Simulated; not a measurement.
## A breaking trace: 1-atom Al bridge, between Al (111) faces with pyramids

When does the contact break, and what does it conduct before?

Main program and level: unnamed code; DFT PBE, plane waves, PAW; relaxation of a junction, electrodes held but for their tips, in the first sound run; inputs show where later runs differ.

**1. Starting point**

The cell holds 63 atoms: 63 Al. Its edges and angles: a = 8.570 Å, b = 8.570 Å, c = 25.808 Å, α = 90.0°, β = 90.0°, γ = 60.0°. Electrodes: Al (111) 3x3 face with a four-atom pyramid; the apex atoms were set 5.142 Å apart. Regions: lower lead, 31 atoms (31 Al); bridge, 1 atom (1 Al); upper lead, 31 atoms (31 Al). The structure is stacked along c, and the current runs across the ab planes.

**2. Relaxing the junction, displacement 0 Å**

The bridge and the electrodes' tips relax, while 54 atoms stay at the lead's spacing, so that the ends still repeat as a lead.

input.yaml reads:

```yaml
crystal:
  lattice:
    - [8.570134188, 0.0, 0.0]
    - [4.285067094, 7.4219539206, 0.0]
    - [0.0, 0.0, 25.8079869883]
  atoms:
    - { symbol: Al, position: [0.722222222, 0.722222222, 0.0] }
    - { symbol: Al, position: [0.722222222, 0.055555556, 0.0] }
    - { symbol: Al, position: [0.722222222, 0.388888889, 0.0] }
    - { symbol: Al, position: [0.055555556, 0.722222222, 0.0] }
    - { symbol: Al, position: [0.055555556, 0.055555556, 0.0] }
    - { symbol: Al, position: [0.055555556, 0.388888889, 0.0] }
    - { symbol: Al, position: [0.388888889, 0.722222222, 0.0] }
    - { symbol: Al, position: [0.388888889, 0.055555556, 0.0] }
    - { symbol: Al, position: [0.388888889, 0.388888889, 0.0] }
    - { symbol: Al, position: [0.833333333, 0.833333333, 0.090378807] }
    - { symbol: Al, position: [0.833333333, 0.166666667, 0.090378807] }
    - { symbol: Al, position: [0.833333333, 0.5, 0.090378807] }
    - { symbol: Al, position: [0.166666667, 0.833333333, 0.090378807] }
    - { symbol: Al, position: [0.166666667, 0.166666667, 0.090378807] }
    - { symbol: Al, position: [0.166666667, 0.5, 0.090378807] }
    - { symbol: Al, position: [0.5, 0.833333333, 0.090378807] }
    - { symbol: Al, position: [0.5, 0.166666667, 0.090378807] }
    - { symbol: Al, position: [0.5, 0.5, 0.090378807] }
    - { symbol: Al, position: [0.944444444, 0.944444444, 0.180757615] }
    - { symbol: Al, position: [0.944444444, 0.277777778, 0.180757615] }
    - { symbol: Al, position: [0.944444444, 0.611111111, 0.180757615] }
    - { symbol: Al, position: [0.277777778, 0.944444444, 0.180757615] }
    - { symbol: Al, position: [0.277777778, 0.277777778, 0.180757615] }
    - { symbol: Al, position: [0.277777778, 0.611111111, 0.180757615] }
    - { symbol: Al, position: [0.611111111, 0.944444444, 0.180757615] }
    - { symbol: Al, position: [0.611111111, 0.277777778, 0.180757615] }
    - { symbol: Al, position: [0.611111111, 0.611111111, 0.180757615] }
    - { symbol: Al, position: [0.388888889, 0.388888889, 0.271136422] }
    - { symbol: Al, position: [0.722222222, 0.388888889, 0.271136422] }
    - { symbol: Al, position: [0.388888889, 0.722222222, 0.271136422] }
    - { symbol: Al, position: [0.5, 0.5, 0.355188713] }
    - { symbol: Al, position: [0.511668429, 0.5, 0.454810596] }
    - { symbol: Al, position: [0.5, 0.5, 0.554432479] }
    - { symbol: Al, position: [0.611111111, 0.611111111, 0.63848477] }
    - { symbol: Al, position: [0.277777778, 0.611111111, 0.63848477] }
    - { symbol: Al, position: [0.611111111, 0.277777778, 0.63848477] }
    - { symbol: Al, position: [0.388888889, 0.388888889, 0.728863578] }
    - { symbol: Al, position: [0.388888889, 0.722222222, 0.728863578] }
    - { symbol: Al, position: [0.388888889, 0.055555556, 0.728863578] }
    - { symbol: Al, position: [0.722222222, 0.388888889, 0.728863578] }
    - { symbol: Al, position: [0.722222222, 0.722222222, 0.728863578] }
    - { symbol: Al, position: [0.722222222, 0.055555556, 0.728863578] }
    - { symbol: Al, position: [0.055555556, 0.388888889, 0.728863578] }
    - { symbol: Al, position: [0.055555556, 0.722222222, 0.728863578] }
    - { symbol: Al, position: [0.055555556, 0.055555556, 0.728863578] }
    - { symbol: Al, position: [0.5, 0.5, 0.819242385] }
    - { symbol: Al, position: [0.5, 0.833333333, 0.819242385] }
    - { symbol: Al, position: [0.5, 0.166666667, 0.819242385] }
    - { symbol: Al, position: [0.833333333, 0.5, 0.819242385] }
    - { symbol: Al, position: [0.833333333, 0.833333333, 0.819242385] }
    - { symbol: Al, position: [0.833333333, 0.166666667, 0.819242385] }
    - { symbol: Al, position: [0.166666667, 0.5, 0.819242385] }
    - { symbol: Al, position: [0.166666667, 0.833333333, 0.819242385] }
    - { symbol: Al, position: [0.166666667, 0.166666667, 0.819242385] }
    - { symbol: Al, position: [0.611111111, 0.611111111, 0.909621193] }
    - { symbol: Al, position: [0.611111111, 0.944444444, 0.909621193] }
    - { symbol: Al, position: [0.611111111, 0.277777778, 0.909621193] }
    - { symbol: Al, position: [0.944444444, 0.611111111, 0.909621193] }
    - { symbol: Al, position: [0.944444444, 0.944444444, 0.909621193] }
    - { symbol: Al, position: [0.944444444, 0.277777778, 0.909621193] }
    - { symbol: Al, position: [0.277777778, 0.611111111, 0.909621193] }
    - { symbol: Al, position: [0.277777778, 0.944444444, 0.909621193] }
    - { symbol: Al, position: [0.277777778, 0.277777778, 0.909621193] }
kpoints:
  mp_grid: { grid: [2, 2, 1] }
scf:
  occupations: { method: fermi_dirac, width: 0.1 }
hamiltonian:
  xc: pbe
relax:
  constraints:
    - { sites: [0, 1, 2, 3, 4, 5, 6, 7, 8, 9, 10, 11, 12, 13, 14, 15, 16, 17, 18, 19, 20, 21, 22, 23, 24, 25, 26, 36, 37, 38, 39, 40, 41, 42, 43, 44, 45, 46, 47, 48, 49, 50, 51, 52, 53, 54, 55, 56, 57, 58, 59, 60, 61, 62] }
  f_tol: 0.05
  max_steps: 45
```

Run with:

```console
$ dft run input.yaml --threads 16 --pin off --max-ram 61440MiB --backend cuda --events-out ev --progress --plain --runs-dir out --max-vram 78GiB
```

Numbers of over 12 decimals in the logs are rounded to 6 here.

The program printed:

```text
Engine: dft, aarch64-unknown-linux-gnu
Pseudopotentials: kind: paw
Pseudopotential: Al, paw, valence charge 3, recommended cutoff 420 eV (normal), Al.paw
Functional definition: PBE
  parameter kappa = 0.804
  parameter beta = 0.066725
  exchange = pbe_x(kappa = kappa, mu = beta*pi^2/3)
  correlation = pbe_c(beta = beta)
[...]
Crystal: 63 atoms, lattice volume = 1641.572 Å³
Basis set: ecut = 420 eV, 32181 PW (Γ), exchange–correlation on 120×120×360 points (8 copies of the dense FFT grid, shifted against one another)
Bands: 158, of which v1, the nominal top of the filled ones, is band 95 counted from 1 (94 counted from 0)
Symmetry: 2 space group operations
Space group: C2 (ITA 5), of the structure as read, at distance tolerance 1.2e-4 Å
k-points: 3 of 4
Non-local potential: Al, projectors of the file, l = 0: 2, l = 1: 2, l = 2: 1
PAW form: soft (Blöchl's): semilocal exchange-correlation on the pseudo side does not see the compensation charge
PAW one-centre angular grid: Al, 110 points (default); XC on 64 Gauss nodes
Initial density: superposition of atomic densities (neutral atoms: chi_scale 0, normalization atom), corrected by the library's trained network
Initial wavefunctions: pseudopotential atomic-orbital guess
[...]
Functional: x = pbe(κ = 0.804, μ = 0.219515), c = pbe(β = 0.066725)
SCF iter   1: F=—  HF=-33852.260178 eV  |F-HF|=—  |Δ(HF+E_count)|=         —  Δρ=2.79e-3  dr2=1.61e0  ethr=1.77e-3  ⟨swp⟩=9.7  Hψ=3002  notcnv=0  defer=10
preconditioner: auto → LDOS  [metal: Δε(μ)=0.069 eV  Ē_g=6.260 eV  σ=0.100 eV  W_gap=0.17  n_scr=200 (ndim 8)  ℏωp=12.6 eV  f_vac=0.208  D(μ)=31.65/eV (n_scr^D=188)  β→1.0]
SCF iter   2: F=—  HF=-33852.145237 eV  |F-HF|=—  |Δ(HF+E_count)|=   1.15e-1  Δρ=8.93e-4  dr2=4.69e-2  ethr=8.49e-4  ⟨swp⟩=2.7  Hψ=590  notcnv=0  defer=25
[...]
SCF iter   6: F=-33852.142025 eV  HF=-33852.142038 eV  |F-HF|=1.32e-5  |Δ(HF+E_count)|=   2.00e-5  Δρ=1.98e-5  dr2=2.53e-5  ethr=3.31e-8  ⟨swp⟩=3.3  Hψ=1707  notcnv=0
SCF 1 converged in 6 iterations: F = -33852.142025 eV  dr2 = 2.53e-5
  greatest PAW one-centre occupation: 0.529 electrons in one spin orbital (limit 2), on the Al atom at site 31 (counted from 0), in its partial waves of l = 0
relax step   1: F+E_penalty+E_count = -33852.14202460 eV  Δ(F+E_penalty+E_count) = +0.000e0 eV  max|allowed force component| = 7.457e-1 eV/Å  Δτ_max = 0.0000 Å  (6 SCF iters, dr2 threshold 6.25e-5 eV, accepted)
[...]
iter 1 solved again at ethr=9.31e-4 eV; its pass at ethr=3.10e-3 eV (dr2=1.76e0 eV) is discarded
SCF iter   1: F=—  HF=-33852.679615 eV  |F-HF|=—  |Δ(HF+E_count)|=         —  Δρ=3.85e-3  dr2=1.78e0  ethr=9.31e-4  ⟨swp⟩=1.0  Hψ=2072  notcnv=0  defer=24
preconditioner: auto → LDOS  [metal: Δε(μ)=0.100 eV  Ē_g=6.302 eV  σ=0.100 eV  W_gap=0.24  n_scr=200 (ndim 8)  ℏωp=12.6 eV  f_vac=0.218  D(μ)=31.00/eV (n_scr^D=188)  β→1.0]
SCF iter   2: F=—  HF=-33852.476188 eV  |F-HF|=—  |Δ(HF+E_count)|=   2.03e-1  Δρ=1.29e-3  dr2=8.02e-2  ethr=9.31e-4  ⟨swp⟩=2.3  Hψ=648  notcnv=0  defer=24
[...]
SCF iter   6: F=-33852.469702 eV  HF=-33852.469704 eV  |F-HF|=2.89e-6  |Δ(HF+E_count)|=   2.21e-6  Δρ=7.31e-6  dr2=4.47e-6  ethr=1.84e-8  ⟨swp⟩=4.3  Hψ=1332  notcnv=0
SCF 2 converged in 6 iterations: F = -33852.469702 eV  dr2 = 4.47e-6
  greatest PAW one-centre occupation: 0.546 electrons in one spin orbital (limit 2), on the Al atom at site 31 (counted from 0), in its partial waves of l = 0
relax step   2: F+E_penalty+E_count = -33852.46970154 eV  Δ(F+E_penalty+E_count) = -3.277e-1 eV  max|allowed force component| = 3.643e-1 eV/Å  Δτ_max = 0.1977 Å  (6 SCF iters, dr2 threshold 3.48e-5 eV, accepted)
[...]
SCF iter   1: F=—  HF=-33852.510313 eV  |F-HF|=—  |Δ(HF+E_count)|=         —  Δρ=1.34e-3  dr2=2.05e-1  ethr=1.16e-3  ⟨swp⟩=4.0  Hψ=1067  notcnv=0  defer=28
[...]
SCF iter   6: F=-33852.484048 eV  HF=-33852.484048 eV  |F-HF|=2.29e-7  |Δ(HF+E_count)|=   3.71e-6  Δρ=4.75e-6  dr2=1.03e-6  ethr=4.39e-9  ⟨swp⟩=5.0  Hψ=1516  notcnv=0
SCF 3 converged in 6 iterations: F = -33852.484048 eV  dr2 = 1.03e-6
[...]
relax step   3: F+E_penalty+E_count = -33852.48404800 eV  Δ(F+E_penalty+E_count) = -1.435e-2 eV  max|allowed force component| = 4.731e-1 eV/Å  Δτ_max = 0.1165 Å  (6 SCF iters, dr2 threshold 8.29e-6 eV, accepted)
[...]
relax step   4: F+E_penalty+E_count = -33852.52064575 eV  Δ(F+E_penalty+E_count) = -3.660e-2 eV  max|allowed force component| = 4.439e-2 eV/Å  Δτ_max = 0.0786 Å  (5 SCF iters, dr2 threshold 5.34e-5 eV, accepted)
[...]
SCF 5 converged in 4 iterations: F = -33852.520657 eV  dr2 = 3.71e-8
relax step   5: F+E_penalty+E_count = -33852.52065733 eV  Δ(F+E_penalty+E_count) = -1.159e-5 eV  max|allowed force component| = 4.224e-2 eV/Å  Δτ_max = 0.0000 Å  (4 SCF iters, accepted)
SCF converged after 4 iterations
[...]
- { symbol: Al, position: [0.722222, 0.388889, -2.1428570624275932e-10] }
    - { symbol: Al, position: [0.055556, 0.722222222, -2.1428570624275932e-10] }
    - { symbol: Al, position: [0.055556, 0.055556, -2.1428570624275932e-10] }
    - { symbol: Al, position: [0.055556, 0.388889, -2.1428570624275932e-10] }
    - { symbol: Al, position: [0.388888889, 0.722222222, -2.1428570624275932e-10] }
    - { symbol: Al, position: [0.388889, 0.055556, -2.1428570624275932e-10] }
    - { symbol: Al, position: [0.388888889, 0.388889, -2.1428570624275932e-10] }
    - { symbol: Al, position: [0.833333, 0.833333, 0.090379] }
    - { symbol: Al, position: [0.833333, 0.166666667, 0.090379] }
    - { symbol: Al, position: [0.833333, 0.5, 0.090379] }
    - { symbol: Al, position: [0.166667, 0.833333, 0.090379] }
    - { symbol: Al, position: [0.166667, 0.166666667, 0.090379] }
    - { symbol: Al, position: [0.166666667, 0.5, 0.090379] }
    - { symbol: Al, position: [0.5, 0.833333, 0.090379] }
    - { symbol: Al, position: [0.500000, 0.166666667, 0.090379] }
    - { symbol: Al, position: [0.5, 0.5, 0.090379] }
    - { symbol: Al, position: [0.9444444445, 0.944444, 0.180758] }
    - { symbol: Al, position: [0.944444, 0.277777778, 0.180758] }
    - { symbol: Al, position: [0.9444444445, 0.611111111, 0.180758] }
    - { symbol: Al, position: [0.277778, 0.944444, 0.180758] }
    - { symbol: Al, position: [0.277778, 0.277777778, 0.180758] }
    - { symbol: Al, position: [0.277778, 0.611111111, 0.180758] }
    - { symbol: Al, position: [0.611111, 0.944444, 0.180758] }
    - { symbol: Al, position: [0.611111111, 0.277777778, 0.180758] }
    - { symbol: Al, position: [0.611111111, 0.611111111, 0.180758] }
    - { symbol: Al, position: [0.388724, 0.388637, 0.265131] }
    - { symbol: Al, position: [0.722748, 0.388666, 0.265115] }
    - { symbol: Al, position: [0.388738, 0.722689, 0.265124] }
    - { symbol: Al, position: [0.500188, 0.499987, 0.346647] }
    - { symbol: Al, position: [0.503398, 0.5, 0.454811] }
    - { symbol: Al, position: [0.500175, 0.500013, 0.562974] }
    - { symbol: Al, position: [0.611413, 0.611334, 0.644506] }
    - { symbol: Al, position: [0.277361, 0.611363, 0.644490] }
    - { symbol: Al, position: [0.611427, 0.277311, 0.644497] }
    - { symbol: Al, position: [0.388888889, 0.388889, 0.728864] }
    - { symbol: Al, position: [0.388888889, 0.722222222, 0.728864] }
    - { symbol: Al, position: [0.388889, 0.055556, 0.728864] }
    - { symbol: Al, position: [0.722222, 0.388889, 0.728864] }
    - { symbol: Al, position: [0.722222, 0.722222222, 0.728864] }
    - { symbol: Al, position: [0.722222, 0.055556, 0.728864] }
[...]
- { symbol: Al, position: [0.166666667, 0.5, 0.819242] }
    - { symbol: Al, position: [0.166667, 0.833333, 0.819242] }
    - { symbol: Al, position: [0.166667, 0.166666667, 0.819242] }
    - { symbol: Al, position: [0.611111111, 0.611111111, 0.909621] }
    - { symbol: Al, position: [0.611111, 0.944444, 0.909621] }
    - { symbol: Al, position: [0.611111111, 0.277777778, 0.909621] }
    - { symbol: Al, position: [0.9444444445, 0.611111111, 0.909621] }
    - { symbol: Al, position: [0.9444444445, 0.944444, 0.909621] }
    - { symbol: Al, position: [0.944444, 0.277777778, 0.909621] }
    - { symbol: Al, position: [0.277778, 0.611111111, 0.909621] }
    - { symbol: Al, position: [0.277778, 0.944444, 0.909621] }
    - { symbol: Al, position: [0.277778, 0.277777778, 0.909621] }
```

Run time: 2.5 s. Hardware: 1 × NVIDIA GB200 with 16 threads of Arm Neoverse V2, shared host; peak memory 1.3 GiB.

Relaxation path:

| step | energy less that of the first step (eV) | largest force component (eV/Å) |
| --- | --- | --- |
| 1 | 0.0000 | 0.7457 |
| 2 | -0.3277 | 0.3643 |
| 3 | -0.3420 | 0.4731 |
| 4 | -0.3786 | 0.0444 |
| 5 | -0.3786 | 0.0422 |

Forces are held to the 2 operations that the run works with; a distortion that breaks them can't arise in this run.

The atoms that moved most (Å):

| atom | dx | dy | dz | length |
| --- | --- | --- | --- | --- |
| Al33 | 0.002 | 0.000 | 0.220 | 0.220 |
| Al31 | 0.002 | 0.000 | -0.220 | 0.220 |
| Al34 | 0.004 | 0.002 | 0.155 | 0.155 |
| Al29 | 0.004 | -0.002 | -0.155 | 0.155 |
| Al36 | 0.001 | -0.003 | 0.155 | 0.155 |
| Al30 | 0.001 | 0.003 | -0.155 | 0.155 |
| Al35 | -0.002 | 0.002 | 0.155 | 0.155 |
| Al28 | -0.002 | -0.002 | -0.155 | 0.155 |

Numbers from this step:

```yaml
energy_at_zero_smearing: -33852.0137 eV
```

The largest force component on a free atom ends at 0.042 eV/Å, under the limit of 0.05. The apex atoms end 5.58 Å apart, and their nearest bridge atoms lie at 2.79 Å (Al–Al) and 2.79 Å (Al–Al).

(Part 1 of 7 ends here.)

[Logs are printed without paths, hosts, clocks, repeated set-up lines and the standing remarks that a program may print on its own settings, such as how far it seeks lower states.]

[Hosts, paths, dates, database ids (printed as entryN), source tags and the programs' standing remarks are cut or masked in the printed files.]
